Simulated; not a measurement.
# I(V) of Fe(100) / 2 layers LiF / Fe(100), part 2 of 2

How does Fe(100) / 2 layers LiF / Fe(100) conduct as the bias rises, and where does the voltage fall?

unnamed code; plane-wave DFT, PBE+D3(BJ), PAW files, collinear spin; relaxation of a short slab with its lowest layers held; PAW set soft_1 (the session's first sound run).

So far. Step 2 (Relaxing the junction's middle): One spacing between layers goes from 2.90 Å at the start to 2.24 Å. The largest force component on a free atom ends at 0.012 eV/Å, under the tolerance of 0.03, after 31 steps. Step 3 (The bias sweep): The biased cycles converged, and the potential of a lead differs from one period to the next by at most 46 meV, within some hundredths of an eV as wanted.

## 5. The sweep with antiparallel moments

The upper electrode's moments are turned round and all else is kept, so that majority electrons of one side must enter minority states of the other.

 

This step: plane-wave DFT, PBE, PAW files, collinear spin; density and current solved under bias between two reservoirs (Landauer), middle relaxed in a short slab, bulk layers laid on; PAW set soft_1.

The input, input.yaml:

```yaml
crystal:
  lattice:
    - [2.8665, 0.0, 0.0]
    - [0.0, 2.8665, 0.0]
    - [0.0, 0.0, 61.9573066642]
  atoms:
    - { symbol: Fe, position: [0.5, 0.5, 0.1129810248], spin: 3.0 }
    - { symbol: Fe, position: [0.0, 0.0, 0.1361138896], spin: 3.0 }
    - { symbol: Fe, position: [0.5, 0.5, 0.1592467544], spin: 3.0 }
    - { symbol: Fe, position: [0.0, 0.0, 0.1823796193], spin: 3.0 }
    - { symbol: Fe, position: [0.5, 0.5, 0.2055124841], spin: 3.0 }
    - { symbol: Fe, position: [0.0, 0.0, 0.2286453489], spin: 3.0 }
    - { symbol: Fe, position: [0.5, 0.5, 0.2517782137], spin: 3.0 }
    - { symbol: Fe, position: [0.0, 0.0, 0.2749110786], spin: 3.0 }
[... 23 atom lines left out ...]
    - { symbol: Fe, position: [0.0, 0.0, 0.8176203807], spin: -3.0 }
    - { symbol: Fe, position: [0.5, 0.5, 0.8407532456], spin: -3.0 }
    - { symbol: Fe, position: [0.0, 0.0, 0.8638861104], spin: -3.0 }
    - { symbol: Fe, position: [0.5, 0.5, 0.8870189752], spin: -3.0 }
magnetization:
  spin_polarized: true
kpoints:
  mp_grid: { grid: [7, 7, 1] }
hamiltonian:
  xc: pbe
  pseudopotentials: { kind: paw, paw: { folder: soft_1 } }
scf:
  occupations: { method: fermi_dirac, width: 0.1 }
  max_iter: 80
output:
  current_voltage:
    leads: [[5, 7], [28, 30]]
    bias: [0.25, 0.5, 1.0]
    kmesh: [18, 18]
    de: 0.036
    electrode_ends: [15, 20]
  write_potential: true
  write_density: true
  volumetric_format: npy
```

Run with:

```
dft run input.yaml --threads 4 --pin off --max-ram 15360MiB --backend cpu --events-out ev --progress --plain --runs-dir out
```

Elapsed: 81 min, on 4 threads of Arm Neoverse V1, shared host; peak memory 6 GiB; 4.9 h of CPU time.

Numbers from this step:

* free energy: -140922.4751 eV
* energy at zero smearing: -140921.9349 eV
* total moment: 2.350 μB
* conductance at 0 V: 2.77e12 S/m²
* conductance at 0 V per cell: 0.002938 G₀
* current at 0.25 V: 3.74e-8 A
* voltage drop at 0.25 V: 0.2496 V
* current at 0.5 V: 6.79e-8 A
* voltage drop at 0.5 V: 0.4991 V
* current at 1 V: 1.69e-7 A
* voltage drop at 1 V: 0.9981 V
* I/V at the lowest positive bias, per cell: 0.001932 G₀

Cell area 8.217 Å². The current through one cell by bias:

| bias (V) | I (nA) | current ampere up (nA) | current_ampere down (nA) |
| --- | --- | --- | --- |
| 0.000 | 0 | 0 | 0 |
| 0.250 | 37.4 | 20.1 | 17.3 |
| 0.500 | 67.9 | 27.2 | 40.7 |
| 1.000 | 169 | 45.2 | 124 |

Curves for up to five of the biases; the window between the two Fermi levels is ±V/2. Transmission per spin, zone mean, spin up against energy, zero at the mean Fermi level; read off at these points:

| energy (eV) | 0 V | 0.25 V | 0.5 V | 1 V |
| --- | --- | --- | --- | --- |
| -0.792 | - | - | - | 0.00372 |
| -0.720 | - | - | - | 0.00394 |
| -0.648 | - | - | - | 0.00538 |
| -0.612 | - | - | - | 0.00439 |
| -0.540 | - | - | 0.00127 | 0.00352 |
| -0.468 | - | - | 0.00129 | 0.00301 |
| -0.396 | - | 0.00158 | 0.00146 | 0.00480 |
| -0.360 | - | 0.00156 | 0.00112 | 9.5e-4 |
| -0.288 | 0.00245 | 0.00145 | 0.00135 | 3.0e-4 |
| -0.216 | 0.00194 | 0.00111 | 0.00157 | 3.5e-4 |
| -0.144 | 0.00158 | 0.00277 | 9.5e-4 | 3.8e-4 |
| -0.108 | 0.00133 | 0.0118 | 3.3e-4 | 4.0e-4 |
| -0.036 | 0.00139 | 0.00277 | 4.0e-4 | 5.7e-4 |
| 0.000 | 0.00307 | 0.00585 | 2.5e-4 | 7.2e-4 |
| 0.036 | 0.00141 | 3.2e-4 | 2.6e-4 | 3.3e-4 |
| 0.072 | 0.00396 | 2.8e-4 | 2.8e-4 | 5.1e-4 |
| 0.108 | 6.3e-4 | 2.5e-4 | 2.8e-4 | 6.3e-4 |
| 0.144 | 4.8e-4 | 2.4e-4 | 2.8e-4 | 7.2e-4 |
| 0.216 | 4.0e-4 | 2.6e-4 | 4.2e-4 | 0.00103 |
| 0.288 | 3.5e-4 | 3.1e-4 | 2.9e-4 | 0.00101 |
| 0.360 | - | 5.2e-4 | 5.9e-4 | 0.00118 |
| 0.396 | - | 6.2e-4 | 6.4e-4 | 0.00126 |
| 0.468 | - | - | 9.5e-4 | 0.00149 |
| 0.540 | - | - | 1.0e-3 | 0.00172 |
| 0.612 | - | - | - | 0.00234 |
| 0.648 | - | - | - | 0.00265 |
| 0.720 | - | - | - | 0.00377 |
| 0.792 | - | - | - | 0.00594 |

Curves for up to five of the biases; the window between the two Fermi levels is ±V/2. Table of transmission per spin, zone mean, spin down by energy, zero at the mean Fermi level; read off at these points:

| energy (eV) | 0 V | 0.25 V | 0.5 V | 1 V |
| --- | --- | --- | --- | --- |
| -0.792 | - | - | - | 0.00266 |
| -0.684 | - | - | - | 0.00202 |
| -0.576 | - | - | - | 0.00161 |
| -0.468 | - | - | 0.00519 | 0.00239 |
| -0.324 | - | 0.00329 | 0.00398 | 0.00336 |
| -0.216 | 0.00204 | 0.00225 | 0.00255 | 0.00528 |
| -0.108 | 0.00127 | 0.00159 | 0.00212 | 0.00533 |
| 0.000 | 0.00353 | 0.00131 | 0.00178 | 0.00436 |
| 0.072 | 0.00962 | 0.00155 | 0.00183 | 0.00268 |
| 0.108 | 0.00204 | 0.00234 | 0.00180 | 0.00251 |
| 0.144 | 0.00342 | 0.00370 | 0.00146 | 0.00259 |
| 0.216 | 4.1e-4 | 0.00803 | 0.00173 | 0.00202 |
| 0.324 | - | 4.3e-4 | 0.00410 | 0.00206 |
| 0.468 | - | - | 4.0e-4 | 0.00195 |
| 0.576 | - | - | - | 0.00484 |
| 0.684 | - | - | - | 3.4e-4 |
| 0.792 | - | - | - | 2.5e-4 |

Table of open channels of the leads at 0 V, zone mean by energy, zero at the Fermi level:

| energy (eV) | channels left up | channels_left down | channels right up | channels_right down |
| --- | --- | --- | --- | --- |
| -0.288 | 2.19 | 1.19 | 1.23 | 2.19 |
| -0.252 | 2.20 | 1.13 | 1.14 | 2.20 |
| -0.216 | 2.17 | 1.12 | 1.10 | 2.17 |
| -0.180 | 2.20 | 1.04 | 1.06 | 2.20 |
| -0.144 | 2.18 | 1.03 | 1.03 | 2.18 |
| -0.108 | 2.10 | 0.994 | 0.981 | 2.10 |
| -0.072 | 2.07 | 0.969 | 0.981 | 2.06 |
| -0.036 | 2.07 | 0.858 | 0.870 | 2.06 |
| 0.000 | 1.93 | 0.883 | 0.870 | 1.93 |
| 0.036 | 1.91 | 0.870 | 0.870 | 1.91 |
| 0.072 | 1.76 | 0.815 | 0.815 | 1.76 |
| 0.108 | 1.54 | 0.796 | 0.821 | 1.54 |
| 0.144 | 1.44 | 0.846 | 0.821 | 1.44 |
| 0.180 | 1.23 | 0.883 | 0.883 | 1.23 |
| 0.216 | 1.21 | 0.907 | 0.907 | 1.21 |
| 0.252 | 1.13 | 0.858 | 0.858 | 1.13 |
| 0.288 | 1.10 | 0.895 | 0.895 | 1.10 |

Hartree potential energy less that at 0 V, planar mean against z:

| z (Å) | 0.25 V (eV) | 0.5 V (eV) | 1 V (eV) |
| --- | --- | --- | --- |
| 0.0 | -0.00407 | -0.00717 | -0.0117 |
| 2.5 | 0.0559 | 0.113 | 0.227 |
| 5.0 | 0.112 | 0.224 | 0.449 |
| 7.5 | 0.122 | 0.244 | 0.488 |
| 10.0 | 0.122 | 0.244 | 0.488 |
| 12.5 | 0.122 | 0.244 | 0.488 |
| 15.0 | 0.122 | 0.244 | 0.487 |
| 17.5 | 0.122 | 0.243 | 0.485 |
| 20.0 | 0.122 | 0.244 | 0.487 |
| 22.5 | 0.122 | 0.244 | 0.487 |
| 25.0 | 0.122 | 0.243 | 0.486 |
| 27.5 | 0.122 | 0.244 | 0.487 |
| 30.0 | 0.0842 | 0.168 | 0.337 |
| 32.5 | -0.0480 | -0.0958 | -0.192 |
| 35.0 | -0.129 | -0.258 | -0.516 |
| 37.5 | -0.128 | -0.255 | -0.511 |
| 40.0 | -0.128 | -0.256 | -0.512 |
| 42.5 | -0.128 | -0.256 | -0.512 |
| 45.0 | -0.128 | -0.256 | -0.511 |
| 47.5 | -0.128 | -0.256 | -0.512 |
| 50.0 | -0.128 | -0.256 | -0.512 |
| 52.5 | -0.128 | -0.256 | -0.512 |
| 55.0 | -0.128 | -0.256 | -0.513 |
| 57.5 | -0.109 | -0.217 | -0.431 |
| 60.0 | -0.0508 | -0.101 | -0.198 |

The conductance at 0 V is 2.8e12 S/m², 55 % under the 6.2e12 S/m² of the last finished run.

## 6. Differences of the sweep

This step: plane-wave DFT, PBE, PAW files, collinear spin; density and current solved under bias between two reservoirs (Landauer), differences of the sweep; PAW set soft_1.

dI/dV by differences against bias:

| bias (V) | dI/dV by differences (G0 a cell) |
| --- | --- |
| 0.125 | 0.00193 |
| 0.375 | 0.00157 |
| 0.750 | 0.00260 |

## 7. Magnetoresistance at zero bias

This step: plane-wave DFT, PBE, PAW files, collinear spin; density and current solved under bias between two reservoirs (Landauer), middle relaxed in a short slab, bulk layers laid on; (parallel - antiparallel) / antiparallel; PAW set soft_1.

This step gave:

- parallel: 6.23e12
- antiparallel: 2.77e12
- tunnel magnetoresistance: 124.7 %

The parallel state passes 2.25 times what the antiparallel one does.

## 8. Magnetoresistance at 0.5 V

This step gave:

```
parallel                 : 9.44e-8
antiparallel             : 6.79e-8
tunnel magnetoresistance : 38.95 %
```

The parallel state passes 1.39 times what the antiparallel one does.

## 9. Magnetoresistance at 1 V

This step gave:

```yaml
parallel: 2.00e-7
antiparallel: 1.69e-7
tunnel_magnetoresistance: 18.38 %
```

The parallel state passes 1.18 times what the antiparallel one does.

## 10. Results

- conductance at 0 V, parallel moments: 6.2e12 S/m²
- current density at 0.25 V, parallel moments: 4.97e11 A/m²
- current density at 0.5 V, parallel moments: 1.15e12 A/m²
- current density at 1 V, parallel moments: 2.43e12 A/m²
- voltage drop at 1 V, parallel moments: 0.998 V
- tunnel magnetoresistance (at zero bias): 125 %
- tunnel magnetoresistance (of the current at 0.5 V): 39.0 %
- tunnel magnetoresistance (of the current at 1 V): 18.4 %

With parallel moments the junction passes 2.4e12 A/m² at 1 V and has a conductance of 6.2e12 S/m² at 0 V; the magnetoresistance at zero bias is 125 %. With 0.0066 G0 per surface cell the junction is in the tunnelling regime. 99.8 % of the bias falls between the cuts in the two leads at 1 V, the rest at the reservoirs. I/V changes by a factor of 1.2 from 0.25 to 1 V: the curve is superlinear. The conductance at 0 V is 3.1 times I/V at 0.25 V: the 0 V transmission averaged over ±0.125 eV is 0.0064; the step from there to 0.0021 is the change of the transmission under bias. On every other k-point the current of the parallel run differs by up to 20 % (at 0.5 V), so the mesh isn't converged. On every other k-point the current of the antiparallel run differs by up to 8.4 % (at 0.5 V), a sign, though no proof, that the mesh serves. There the estimate for unresolved edges and levels reaches 0.24 times the current. The magnetoresistance goes from 125 % at zero bias to 18 % at the largest bias. Spin flips, magnons and disorder, which lower it in experiments, are absent. A semilocal functional makes the barrier's gap too small, which is expected to leave the current too high. One magnetic start was tried for each arrangement, and the two spins conduct in parallel without mixing. The LiF is strained by 0.69 % in plane.

[Logs are printed without paths, hosts, clocks, repeated set-up lines and the standing remarks that a program may print on its own settings, such as how far it seeks lower states.]

[Hosts, paths, dates, database ids (printed as entryN), source tags and the programs' standing remarks are cut or masked in the printed files.]
